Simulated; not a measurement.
Entries from a set of simulations; values are calculated unless marked as measured.

Simulated STM of Al(331). The cell holds 10 atoms: 10 Al. Cell: a = 2.864 Å, b = 6.404 Å, c = 25.362 Å, α = 90.0°, β = 90.0°, γ = 102.9°. Vacuum lies along c. The calculation used plane-wave DFT, PBE, built-in PAW; Tersoff-Hamann images (and 3 further levels or steps), with cutoff 420 eV, 22×10×1 k-mesh, Fermi-Dirac occupations, smearing width 0.05 eV, surface Al(331), biases (-0.3, -1, -2, 0.3, 1, 2) V, heights (3.5) Å in one of its runs. The work function is 3.99 eV, the filled states, sample bias -0.3 V, setpoint the mean density at 3.5 Å are corrugation 0.75 Å, highest over Al and the filled states, sample bias -1 V, setpoint the mean density at 3.5 Å are corrugation 0.74 Å, highest over Al. The filled states, sample bias -2 V, setpoint the mean density at 3.5 Å are corrugation 0.81 Å, highest over Al and the empty states, sample bias +0.3 V, setpoint the mean density at 3.5 Å are corrugation 0.88 Å, highest over Al. The empty states, sample bias +1 V, setpoint the mean density at 3.5 Å are corrugation 0.92 Å, highest over Al. The empty states, sample bias +2 V, setpoint the mean density at 3.5 Å are corrugation 0.86 Å, highest over Al. It took 6 runs, 5 min in all on 2 threads of Intel Xeon 6975P-C (Granite Rapids), shared host (the runs of this entry). The bright spots lie over Al in the filled states and over Al in the empty states, with corrugations from 0.74 to 0.92 Å. Between 3 and 5 Å the density falls as exp(−2κz) with κ from 0.91 to 1.19 Å⁻¹, so the current drops by a factor of 6.2 to 11 per ångström. The program's warnings: xc potential rough in thin density. The in-plane cell was held at the value typed in, not relaxed.

```xyz
10
Lattice="2.8638 0.0000 0.0000 -1.4319 6.2415 0.0000 0.0000 0.0000 25.3622" Properties=species:S:1:pos:R:3
Al    0.0000    0.6570    8.5000
Al    1.4319    2.9565    9.4291
Al    0.0000    5.2560   10.3583
Al    0.0001    1.3153   11.2745
Al    1.4368    3.6244   12.2500
Al   -0.0001    5.9158   13.1311
Al    0.0049    1.9917   14.0534
Al    1.4363    4.3075   15.1055
Al    1.4386    0.3248   15.9006
Al    0.0070    2.5495   16.7799
```

[Logs are printed without paths, hosts, clocks, repeated set-up lines and the standing remarks that a program may print on its own settings, such as how far it seeks lower states.]

[Hosts, paths, dates, database ids (printed as entryN), source tags and the programs' standing remarks are cut or masked in the printed files.]
